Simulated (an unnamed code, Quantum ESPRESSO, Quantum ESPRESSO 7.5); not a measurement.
# Screening and band shifts of honeycomb GeS, 2 layers, AA stacking

Aim: how honeycomb GeS, 2 layers, AA stacking screens a field along its normal, and what the field does to its bands.

Method: plane-wave DFT, RPBE, GBRV ultrasoft pseudopotentials made under PBE (geometry and cross-check by the unnamed code with PAW datasets; geometry under PBE-D3(BJ)), in Quantum ESPRESSO 7.5.

Report form: the programs' logs are mostly left out.

### Step 1. The starting structure

The cell holds 4 atoms: 2 S and 2 Ge. Cell: a = 3.490 Å, b = 3.490 Å, c = 23.020 Å, α = 90.0°, β = 90.0°, γ = 120.0°. It derives from GeS. Vacuum lies along c.

This sheet is a model structure: its symmetry is held, and its stability is not tested here.

### Step 2. Geometry from the unnamed code

The geometry comes first, from a plane-wave PAW code, so that the later runs on this slab share one structure.

Input file input.yaml:

```yaml
crystal:
  lattice:
    - [3.49, 0.0, 0.0]
    - [-1.745, 3.0224286592, 0.0]
    - [0.0, 0.0, 23.02]
  atoms:
    - { symbol: S, position: [0.6666666667, 0.3333333333, 0.3692441355] }
    - { symbol: Ge, position: [0.3333333333, 0.6666666667, 0.4283231972] }
    - { symbol: S, position: [0.6666666667, 0.3333333333, 0.5716768028] }
    - { symbol: Ge, position: [0.3333333333, 0.6666666667, 0.6307558645] }
kpoints:
  mp_grid: { grid: [12, 12, 1] }
hamiltonian:
  xc: pbe
  dispersion: d3bj
scf:
  occupations: { method: fermi_dirac, width: 0.05 }
  convergence: { dr2_threshold: 1.0e-08 }
efield:
  axis: 3
  dipole_correction: true
  ramp_position: 0.97
  ramp_width: 0.04
relax:
  f_tol: 0.01
  cell: { fix: [c, alpha, beta] }
output:
  write_potential: true
  write_density: true
  volumetric_format: npy
```

Run with:

```bash
> dft run input.yaml --threads 4 --pin off --max-ram 8192MiB --backend cpu --events-out ev --progress --plain --runs-dir out
```

Run time: 15 s. Hardware: 4 threads of Arm Neoverse V1, shared host; peak memory 0.53 GiB; 59 s of CPU time.

Relaxation path:

| step | energy less that of the first step (eV) | largest force component (eV/Å) | pressure (GPa) | volume (Å³) |
| --- | --- | --- | --- | --- |
| 1 | 0.0000 | 0.0499 | -0.20 | 242.82 |
| 2 | 0.0058 | 0.1531 | 0.21 | 240.76 |
| 3 | -0.0048 | 0.0173 | -0.04 | 241.79 |
| 4 | -0.0053 | 0.0210 | 0.00 | 241.63 |
| 5 | -0.0054 | 0.0016 | 0.00 | 241.76 |
| 6* | -0.0053 | 0.0016 | 0.00 | 241.76 |

Relaxation steps marked * repeat the geometry before them on a plane-wave basis chosen anew for their cell, so energy and pressure can jump there. Relaxation step 2 was tried and not accepted.

Forces are held to the 6 operations that the run works with; a distortion that breaks them can't arise in this run.

| cell as run | before | after | change |
| --- | --- | --- | --- |
| a (Å) | 3.490 | 3.482 | -0.2 % |
| b (Å) | 3.490 | 3.482 | -0.2 % |

The atoms that moved most (Å, along periodic axes as changes of fractional coordinates times the final cell, across vacuum about the mean position):

| atom | dx | dy | dz | length |
| --- | --- | --- | --- | --- |
| S3 | 0.000 | 0.000 | -0.087 | 0.087 |
| S1 | 0.000 | 0.000 | 0.087 | 0.087 |
| Ge2 | 0.000 | 0.000 | 0.086 | 0.086 |
| Ge4 | 0.000 | 0.000 | -0.086 | 0.086 |

The relaxed structure:

```xyz
4
Lattice="3.4824 0.0000 0.0000 -1.7412 3.0158 0.0000 0.0000 0.0000 23.0200" Properties=species:S:1:pos:R:3
S     1.7412    1.0053    8.5873
Ge    0.0000    2.0105    9.9463
S     1.7412    1.0053   13.0725
Ge    0.0000    2.0105   14.4339
```

Read from the output:

| Property | Result |
| --- | --- |
| free energy | -10395.8476 eV |
| Fermi energy | -0.4130 eV |
| gap by band count | 1.288 eV |
| symmetry operations | 6 |
| dipole along the normal | 0.08669 e·Å |
| vacuum level at the upper face over a Fermi level inside the gap | 4.048 eV |
| vacuum level at the lower face over a Fermi level inside the gap | 5.542 eV |

### Step 3. SCF with pw.x: no field

The zero-field run is the reference. tefield and dipfield are on already, so that all runs share k-points and boundary.

Level of this step: plane-wave DFT, RPBE, GBRV ultrasoft pseudopotentials made under PBE (Quantum ESPRESSO 7.5). input_dft overrides the functional of the files.

Input file f0.in:

```
&control
  prefix = 'f0'
  outdir = './out'
  pseudo_dir = './pseudo'
  calculation = 'scf'
  tprnfor = .true.
  tefield = .true.
  dipfield = .true.
/
&system
  ibrav = 0
  nat = 4
  ntyp = 2
  ecutwfc = 40
  ecutrho = 200
  input_dft = 'rpbe'
  occupations = 'smearing'
  smearing = 'fd'
  degauss = 0.004
  edir = 3
  emaxpos = 0.97
  eopreg = 0.04
  eamp = 0.0
/
&electrons
  conv_thr = 1e-09
  mixing_beta = 0.4
  electron_maxstep = 120
  mixing_mode = 'plain'
/
ATOMIC_SPECIES
  S   32.0600  s_pbe_v1.4.uspp.F.UPF
  Ge  72.6300  ge_pbe_v1.4.uspp.F.UPF
CELL_PARAMETERS angstrom
  3.48236650277557 -0.00000000000000 -0.00000000000000
  -1.74118325138778 3.01581785669162 -0.00000000000000
  -0.00000000000000 -0.00000000000000 23.02000000000000
ATOMIC_POSITIONS crystal
  S   0.666666666667 0.333333333333 0.373036350769
  Ge  0.333333333333 0.666666666667 0.432072331031
  S   0.666666666667 0.333333333333 0.567877839039
  Ge  0.333333333333 0.666666666667 0.627013479162
K_POINTS automatic
  12 12 1 0 0 0
```

Run with:

```bash
> OMP_NUM_THREADS=1 mpirun -n 4 pw.x -nk 4 -in f0.in > f0.out
```

Read from the output:

- free energy: -6474.3402 eV
- Fermi energy: -0.3184 eV
- dipole along the normal: 0.08773 e·Å
- valence top, on the run's zero: -1.006 eV
- conduction bottom, on the run's zero: 0.3405 eV
- gap by band count: 1.346 eV

The run needed 15 iterations to bring the estimated error under 1e-09 Ry; the largest force on any atom, held or free, is 0.16 eV/Å.

### Step 4. Electrostatic potential

plot_num = 11 writes the bare and Hartree potential. It leaves out exchange and correlation, which fade slowly, so it flattens close to the surface.

Input file f0.pot.in:

```
&inputpp
  prefix = 'f0'
  outdir = './out'
  filplot = 'f0.pot.dat'
  plot_num = 11
/
```

Run with:

```bash
> OMP_NUM_THREADS=1 mpirun -n 4 pp.x -in f0.pot.in > f0.pot.out
```

This step gave:

```
slope of the potential above                                          : 1.14e-4 eV/Å
upper vacuum line continued to the top atoms, over the valence top    : 4.617 eV
slope of the potential below                                          : -1.86e-5 eV/Å
lower vacuum line continued to the bottom atoms, over the valence top : 6.130 eV
vacuum level at the upper face over the valence top of the mesh       : 4.618 eV
vacuum level at the lower face over the valence top of the mesh       : 6.130 eV
```

The vacuum is flat to 0.1 meV/Å, so its level is well defined. Inside the slab the curve depends on the local part of the pseudopotentials; only the vacuum level has a meaning of its own.

### Step 5. Band structure: no field

A bands run reads the converged density and follows the path given under K_POINTS.

f0.bands.in, as its differences from the input of step 3:

```diff
@@ -1,7 +1,6 @@
 &control
-  prefix = 'f0'
+  prefix = 'f0.bands'
   outdir = './out'
   pseudo_dir = './pseudo'
-  calculation = 'scf'
-  tprnfor = .true.
+  calculation = 'bands'
   tefield = .true.
@@ -23,8 +22,9 @@
   eamp = 0.0
+  nbnd = 26
 /
 &electrons
-  conv_thr = 1e-09
+  conv_thr = 1e-07
   mixing_beta = 0.4
   electron_maxstep = 120
-  mixing_mode = 'plain'
+  mixing_mode = 'local-TF'
 /
@@ -42,3 +42,7 @@
   Ge  0.333333333333 0.666666666667 0.627013479162
-K_POINTS automatic
-  12 12 1 0 0 0
+K_POINTS crystal_b
+4
+  0.0000000000 0.0000000000 0.0000000000 14
+  0.5000000000 0.0000000000 0.0000000000 14
+  0.3333333333 0.3333333333 0.0000000000 14
+  0.0000000000 0.0000000000 0.0000000000 1
```

Run with:

```bash
> cp -r out/f0.save out/f0.bands.save
> cp out/f0.xml out/f0.bands.xml
> OMP_NUM_THREADS=1 mpirun -n 4 pw.x -nk 4 -in f0.bands.in > f0.bands.out
```

Read from the output:

- valence top, on the run's zero: -1.009 eV
- conduction bottom, on the run's zero: 0.3311 eV
- gap by band count: 1.340 eV

Band numbers count within the set of bands kept for display. Electronic bands along the path, in eV, zero at the highest filled level of the SCF mesh; v1 is the highest filled band, c1 the lowest empty one:

| point | v4 | v3 | v2 | v1 | c1 | c2 | c3 | c4 |
| --- | --- | --- | --- | --- | --- | --- | --- | --- |
| Γ | -1.56 | -0.74 | -0.74 | -0.13 | 2.03 | 3.20 | 4.11 | 4.11 |
| halfway | -2.34 | -1.53 | -1.32 | -0.19 | 1.80 | 2.74 | 3.96 | 4.57 |
| M | -2.93 | -2.12 | -2.11 | -1.16 | 1.40 | 2.30 | 3.06 | 4.16 |
| halfway | -3.45 | -2.63 | -1.98 | -1.00 | 1.84 | 2.57 | 3.74 | 3.99 |
| K | -3.49 | -2.49 | -1.99 | -0.95 | 1.39 | 2.50 | 3.49 | 4.56 |
| halfway | -3.14 | -2.33 | -1.25 | -0.24 | 2.33 | 3.12 | 3.92 | 4.32 |
| Γ | -1.56 | -0.74 | -0.74 | -0.13 | 2.03 | 3.20 | 4.11 | 4.11 |

Along this path the valence top lies between K and Γ and the conduction bottom between Γ and M.

### Step 6. SCF with pw.x: field 0.1 V/Å

eamp is the field in Hartree atomic units (1 a.u. = 51.42 V/Å). With dipfield on, it is the field in the vacuum beside an isolated sheet. The run starts from the density of the one before.

f1.in, as its differences from the input of step 3:

```diff
@@ -1,3 +1,3 @@
 &control
-  prefix = 'f0'
+  prefix = 'f1'
   outdir = './out'
@@ -22,3 +22,3 @@
   eopreg = 0.04
-  eamp = 0.0
+  eamp = 0.00194469
 /
@@ -29,2 +29,3 @@
   mixing_mode = 'plain'
+  startingpot = 'file'
 /
```

Run with:

```bash
> cp -r out/f0.save out/f1.save
> OMP_NUM_THREADS=1 mpirun -n 4 pw.x -nk 4 -in f1.in > f1.out
```

Read from the output:

| Quantity | Value |
| --- | --- |
| free energy | -6474.3512 eV |
| Fermi energy | -0.2857 eV |
| dipole along the normal | 0.1318 e·Å |
| valence top, on the run's zero | -0.9980 eV |
| conduction bottom, on the run's zero | 0.3991 eV |
| gap by band count | 1.397 eV |

The dipole goes from 0.0877 to 0.1318 e Å, 0.4407 e Å per V/Å.

### Step 7. Electrostatic potential

Input file f1.pot.in:

```
&inputpp
  prefix = 'f1'
  outdir = './out'
  filplot = 'f1.pot.dat'
  plot_num = 11
/
```

Run with:

```bash
> OMP_NUM_THREADS=1 mpirun -n 4 pp.x -in f1.pot.in > f1.pot.out
```

Read from the output:

```
slope of the potential above                                          : 0.1001 eV/Å
upper vacuum line continued to the top atoms, over the valence top    : 4.531 eV
slope of the potential below                                          : 0.09998 eV/Å
lower vacuum line continued to the bottom atoms, over the valence top : 6.218 eV
```

The slope in the vacuum is 0.100 eV/Å for an applied 0.10 V/Å, as it should be.

### Step 8. Self-consistent run: field 0.2 V/Å

f2.in, as its differences from the input of step 6:

```diff
@@ -1,3 +1,3 @@
 &control
-  prefix = 'f1'
+  prefix = 'f2'
   outdir = './out'
@@ -22,3 +22,3 @@
   eopreg = 0.04
-  eamp = 0.00194469
+  eamp = 0.00388938
 /
```

Run with:

```bash
> cp -r out/f0.save out/f2.save
> OMP_NUM_THREADS=1 mpirun -n 4 pw.x -nk 4 -in f2.in > f2.out
```

This step gave:

```
free energy                          : -6474.3666 eV
Fermi energy                         : -0.2539 eV
dipole along the normal              : 0.1758 e·Å
valence top, on the run's zero       : -0.9903 eV
conduction bottom, on the run's zero : 0.4560 eV
gap by band count                    : 1.446 eV
```

The dipole goes from 0.0877 to 0.1758 e Å, 0.4405 e Å per V/Å.

### Step 9. Electrostatic potential

Input file f2.pot.in:

```
&inputpp
  prefix = 'f2'
  outdir = './out'
  filplot = 'f2.pot.dat'
  plot_num = 11
/
```

Run with:

```bash
> OMP_NUM_THREADS=1 mpirun -n 4 pp.x -in f2.pot.in > f2.pot.out
```

Numbers from this step:

- slope of the potential above: 0.2001 eV/Å
- upper vacuum line continued to the top atoms, over the valence top: 4.446 eV
- slope of the potential below: 0.2000 eV/Å
- lower vacuum line continued to the bottom atoms, over the valence top: 6.307 eV

The slope in the vacuum is 0.200 eV/Å for an applied 0.20 V/Å, as it should be.

### Step 10. Band structure: field 0.2 V/Å

f2.bands.in, as its differences from the input of step 5:

```diff
@@ -1,3 +1,3 @@
 &control
-  prefix = 'f0.bands'
+  prefix = 'f2.bands'
   outdir = './out'
@@ -21,3 +21,3 @@
   eopreg = 0.04
-  eamp = 0.0
+  eamp = 0.00388938
   nbnd = 26
```

Run with:

```bash
> cp -r out/f2.save out/f2.bands.save
> cp out/f2.xml out/f2.bands.xml
> OMP_NUM_THREADS=1 mpirun -n 4 pw.x -nk 4 -in f2.bands.in > f2.bands.out
```

This step gave:

- valence top, on the run's zero: -0.9941 eV
- conduction bottom, on the run's zero: 0.4445 eV
- gap by band count: 1.439 eV

Band numbers count within the set of bands kept for display. Electronic bands along the path, in eV, zero at the highest filled level of the SCF mesh; v1 is the highest filled band, c1 the lowest empty one:

| point | v4 | v3 | v2 | v1 | c1 | c2 | c3 | c4 |
| --- | --- | --- | --- | --- | --- | --- | --- | --- |
| Γ | -1.45 | -0.78 | -0.78 | -0.13 | 2.15 | 3.18 | 4.22 | 4.22 |
| halfway | -2.24 | -1.56 | -1.22 | -0.20 | 1.91 | 2.73 | 4.10 | 4.67 |
| M | -2.83 | -2.15 | -2.02 | -1.17 | 1.51 | 2.28 | 3.16 | 4.15 |
| halfway | -3.40 | -2.67 | -1.89 | -1.00 | 1.95 | 2.56 | 3.84 | 4.08 |
| K | -3.40 | -2.52 | -1.90 | -0.95 | 1.48 | 2.50 | 3.59 | 4.65 |
| halfway | -3.03 | -2.36 | -1.14 | -0.25 | 2.44 | 3.11 | 4.02 | 4.38 |
| Γ | -1.45 | -0.78 | -0.78 | -0.13 | 2.15 | 3.18 | 4.22 | 4.22 |

Upper empty bands that drop with the field can be states of the vacuum, held by the sawtooth; they depend on the cell's width.

Along this path the valence top lies between K and Γ and the conduction bottom between Γ and M.

### Step 11. SCF with pw.x: field 0.3 V/Å

f3.in, as its differences from the input of step 8:

```diff
@@ -1,3 +1,3 @@
 &control
-  prefix = 'f2'
+  prefix = 'f3'
   outdir = './out'
@@ -22,3 +22,3 @@
   eopreg = 0.04
-  eamp = 0.00388938
+  eamp = 0.00583407
 /
```

Run with:

```bash
> cp -r out/f0.save out/f3.save
> OMP_NUM_THREADS=1 mpirun -n 4 pw.x -nk 4 -in f3.in > f3.out
```

Read from the output:

* free energy: -6474.3864 eV
* Fermi energy: -0.223 eV
* dipole along the normal: 0.2197 e·Å
* valence top, on the run's zero: -0.9825 eV
* conduction bottom, on the run's zero: 0.5110 eV
* gap by band count: 1.494 eV

The dipole goes from 0.0877 to 0.2197 e Å, 0.4400 e Å per V/Å.

### Step 12. Potential by pp.x

Input file f3.pot.in:

```
&inputpp
  prefix = 'f3'
  outdir = './out'
  filplot = 'f3.pot.dat'
  plot_num = 11
/
```

Run with:

```bash
> OMP_NUM_THREADS=1 mpirun -n 4 pp.x -in f3.pot.in > f3.pot.out
```

This step gave:

* slope of the potential above: 0.3001 eV/Å
* upper vacuum line continued to the top atoms, over the valence top: 4.364 eV
* slope of the potential below: 0.3000 eV/Å
* lower vacuum line continued to the bottom atoms, over the valence top: 6.396 eV

The slope in the vacuum is 0.300 eV/Å for an applied 0.30 V/Å, as it should be.

Each curve counts from the valence top of its own run.

The potential energy (potential at 0 V/Å) oscillates, so the rows of the table below give means over windows of 1 Å about each position, cut where the curve ends. Its maxima inside the range that stand out by 2 % of the span (Å: eV): 3.0: 6.13, 9.2: -5.81, 11.6: 4.38, 13.7: -6.57. Its minima: 8.6: -10.6, 9.9: -7.86, 13.1: -11.4, 14.4: -8.63.

The runs together. Potential energy against z; means over each step:

| z (Å) | potential at 0 V/Å (eV) | potential at 0.1 V/Å (eV) | potential at 0.2 V/Å (eV) | potential at 0.3 V/Å (eV) |
| --- | --- | --- | --- | --- |
| 0 | 6.04 | 5.39 | 4.73 | 4.08 |
| 1 | 6.13 | 5.46 | 4.79 | 4.12 |
| 2 | 6.13 | 5.56 | 4.99 | 4.42 |
| 3 | 6.13 | 5.66 | 5.19 | 4.72 |
| 4 | 6.13 | 5.76 | 5.39 | 5.02 |
| 5 | 6.13 | 5.86 | 5.59 | 5.32 |
| 6 | 6.11 | 5.93 | 5.76 | 5.59 |
| 7 | 5.67 | 5.58 | 5.50 | 5.42 |
| 8 | -1.59 | -1.62 | -1.65 | -1.68 |
| 9 | -7.99 | -8.01 | -8.02 | -8.04 |
| 10 | -6.86 | -6.87 | -6.89 | -6.91 |
| 11 | 1.87 | 1.87 | 1.87 | 1.86 |
| 12 | 2.85 | 2.89 | 2.92 | 2.95 |
| 13 | -8.59 | -8.54 | -8.49 | -8.44 |
| 14 | -7.76 | -7.70 | -7.65 | -7.60 |
| 15 | -3.65 | -3.59 | -3.53 | -3.47 |
| 16 | 3.70 | 3.80 | 3.89 | 3.99 |
| 17 | 4.55 | 4.72 | 4.90 | 5.08 |
| 18 | 4.61 | 4.88 | 5.16 | 5.43 |
| 19 | 4.62 | 4.99 | 5.36 | 5.73 |
| 20 | 4.62 | 5.09 | 5.56 | 6.03 |
| 21 | 4.62 | 5.19 | 5.76 | 6.33 |
| 22 | 4.64 | 5.29 | 5.93 | 6.58 |

### Step 13. Bands along a path: field 0.3 V/Å

f3.bands.in, as its differences from the input of step 10:

```diff
@@ -1,3 +1,3 @@
 &control
-  prefix = 'f2.bands'
+  prefix = 'f3.bands'
   outdir = './out'
@@ -21,3 +21,3 @@
   eopreg = 0.04
-  eamp = 0.00388938
+  eamp = 0.00583407
   nbnd = 26
```

Run with:

```bash
> cp -r out/f3.save out/f3.bands.save
> cp out/f3.xml out/f3.bands.xml
> OMP_NUM_THREADS=1 mpirun -n 4 pw.x -nk 4 -in f3.bands.in > f3.bands.out
```

This step gave:

| Property | Result |
| --- | --- |
| valence top, on the run's zero | -0.9868 eV |
| conduction bottom, on the run's zero | 0.4984 eV |
| gap by band count | 1.485 eV |

Band numbers count within the set of bands kept for display. Electronic bands along the path, in eV, zero at the highest filled level of the SCF mesh; v1 is the highest filled band, c1 the lowest empty one:

| point | v4 | v3 | v2 | v1 | c1 | c2 | c3 | c4 |
| --- | --- | --- | --- | --- | --- | --- | --- | --- |
| Γ | -1.40 | -0.80 | -0.80 | -0.13 | 2.21 | 3.17 | 4.27 | 4.27 |
| halfway | -2.19 | -1.58 | -1.18 | -0.21 | 1.96 | 2.72 | 4.16 | 4.72 |
| M | -2.77 | -2.17 | -1.97 | -1.18 | 1.56 | 2.27 | 3.21 | 4.15 |
| halfway | -3.37 | -2.69 | -1.84 | -1.01 | 2.01 | 2.55 | 3.89 | 4.13 |
| K | -3.36 | -2.54 | -1.85 | -0.95 | 1.52 | 2.49 | 3.63 | 4.70 |
| halfway | -2.98 | -2.38 | -1.09 | -0.26 | 2.50 | 3.11 | 4.06 | 4.40 |
| Γ | -1.40 | -0.80 | -0.80 | -0.13 | 2.21 | 3.17 | 4.27 | 4.27 |

Upper empty bands that drop with the field can be states of the vacuum, held by the sawtooth; they depend on the cell's width.

Along this path the valence top lies between K and Γ and the conduction bottom between Γ and M.

### Step 14. Density by pp.x

plot_num = 0 writes the valence density.

Input file f0.rho.in:

```
&inputpp
  prefix = 'f0'
  outdir = './out'
  filplot = 'f0.rho.dat'
  plot_num = 0
/
```

Run with:

```bash
> OMP_NUM_THREADS=1 mpirun -n 4 pp.x -in f0.rho.in > f0.rho.out
```

Numbers from this step:

```
electrons by integration : 40.00 e
```

Mean over planes. Valence density, planar mean against z:

z (Å), valence density, planar mean (e/Å³) and a bar:
```
        5       0.00 
        6       0.00 
        7       0.02 
        8       0.26 ####
        9       0.42 #######
       10       1.76 ##############################
       11       0.09 ##
       12       0.09 ##
       13       0.37 ######
       14       0.58 ##########
       15       0.28 #####
       16       0.03 
       17       0.00 
       18       0.00
```

Valence density in the ca plane at fractional y = 0.333, with atoms of S within 0.2 Å of it. It is the smooth field of the valence electrons, not physical close to the nuclei.

Values in units of 1e-1 e/Å³, 5 rows by 16 columns, each cell a mean:
```
0.0 0.0 0.0 0.0 0.0 0.1 2.2 8.2 4.7 0.9 0.7 5.8 7.5 2.0 0.4 0.1
0.0 0.0 0.0 0.0 0.0 0.1 4.5 8.6 6.2 0.7 1.0 8.3 8.5 2.1 0.2 0.0
0.0 0.0 0.0 0.0 0.0 0.1 2.3 8.1 4.8 1.0 0.7 5.9 7.5 2.1 0.4 0.1
0.0 0.0 0.0 0.0 0.0 0.0 0.4 1.9 2.7 1.9 0.5 1.2 2.4 2.6 0.9 0.1
0.0 0.0 0.0 0.0 0.0 0.0 0.4 1.8 2.6 1.9 0.5 1.1 2.3 2.6 0.9 0.1
```
Columns run along c (16.0 Å, from fractional 0.06 to 0.75 of the cell), rows up along a (3.5 Å). Atoms in or near the plane, at fractional coordinates: S at (0.37, 0.67), S at (0.57, 0.67).

The density integrates to 40.000 electrons, as the 40 of the input ask.

### Step 15. Density by pp.x

Input file f2.rho.in:

```
&inputpp
  prefix = 'f2'
  outdir = './out'
  filplot = 'f2.rho.dat'
  plot_num = 0
/
```

Run with:

```bash
> OMP_NUM_THREADS=1 mpirun -n 4 pp.x -in f2.rho.in > f2.rho.out
```

[end of part 1 of 2]

[Logs are printed without paths, hosts, clocks, repeated set-up lines and the standing remarks that a program may print on its own settings, such as how far it seeks lower states.]

[Hosts, paths, dates, database ids (printed as entryN), source tags and the programs' standing remarks are cut or masked in the printed files.]

[Maps of the electrostatic potential energy from the unnamed code leave out the sawtooth potential of an applied field or a dipole correction, so their vacuum need not be flat; planar profiles and work functions include it.]
